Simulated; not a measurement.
Records of electronic-structure calculations.

**Lattice dynamics of (SiC)1(AlN)3 [001] superlattice, started as zinc blende**

It takes space group Pmm2 (No. 25, orthorhombic). The conventional cell has a = 3.094 Å, b = 3.098 Å, c = 8.743 Å, α = 90.00°, β = 90.00°, γ = 90.00°. Nearest to Al lie 2 N at 1.92 Å and 2 C at 1.97 Å. Nearest to Al lie 4 N at 1.88 to 1.91 Å. Nearest to C lie 2 Si at 1.82 Å and 2 Al at 1.97 Å. N has 4 Al at 1.88 to 1.92 Å nearest. Nearest to N lie 4 Al at 1.88 to 1.91 Å. Farther neighbours and most contacts between anions are not listed.

| Item | Value |
| --- | --- |
| method | DFT PBEsol, scalar-relativistic, plane waves, PAW |
| program | unnamed code |
| settings of one run | cutoff 420 eV, 8×8×4 k-mesh, fixed occupations |
| cost | 1 run, 2.8 min in all on 8 threads of Arm Neoverse V2, shared host (the runs of this entry) |
| notes | The structure was built from a prototype and need not be the compound’s stable phase. The program’s warnings: field response mesh resolution. With the field response the log warns that the k mesh is coarse for the force constants too, so the frequencies may not be converged. The starting cell was built on a prototype and not taken from a measurement, so the phase need not exist. With the macroscopic field of the longitudinal modes the top of the zone-centre spectrum lies at 968 cm⁻¹, against 888 cm⁻¹ without it. Averaged over orientations, the strongest Raman line at 532 nm and 300 K is at 877 cm⁻¹, among the modes without the field; their longitudinal partners can be Raman active too. The tensors are the static, non-resonant ones, while 532 nm light (2.33 eV) lies above the computed gap. These are harmonic frequencies at zero temperature: anharmonic shifts, linewidths and thermal expansion are left out. |
| space group (within 0.01 Å) | Pmm2 |
| volume per atom | 10.5 Å³ |
| gap on the k-mesh | 0.741 eV |
| highest optical mode at the zone centre (no LO-TO term) | 888 cm⁻¹ |
| top of the zone-centre spectrum with the field | 968 cm⁻¹ |
| lowest optical zone-centre mode | 229 cm⁻¹ |
| mean high-frequency dielectric constant | 5.32 |
| mean static dielectric constant | 9.78 |
| largest Born charge (third of the trace) | 2.92 e |
| imaginary modes at Γ (the only wavevector solved) | none |

The structure is stable against zone-centre distortions, since no mode there is imaginary; runs at other wavevectors are not part of this account. Without the field, the optical modes at Γ span 229 to 888 cm⁻¹.

[Hosts, paths, dates, database ids (printed as entryN), source tags and the programs' standing remarks are cut or masked in the printed files.]
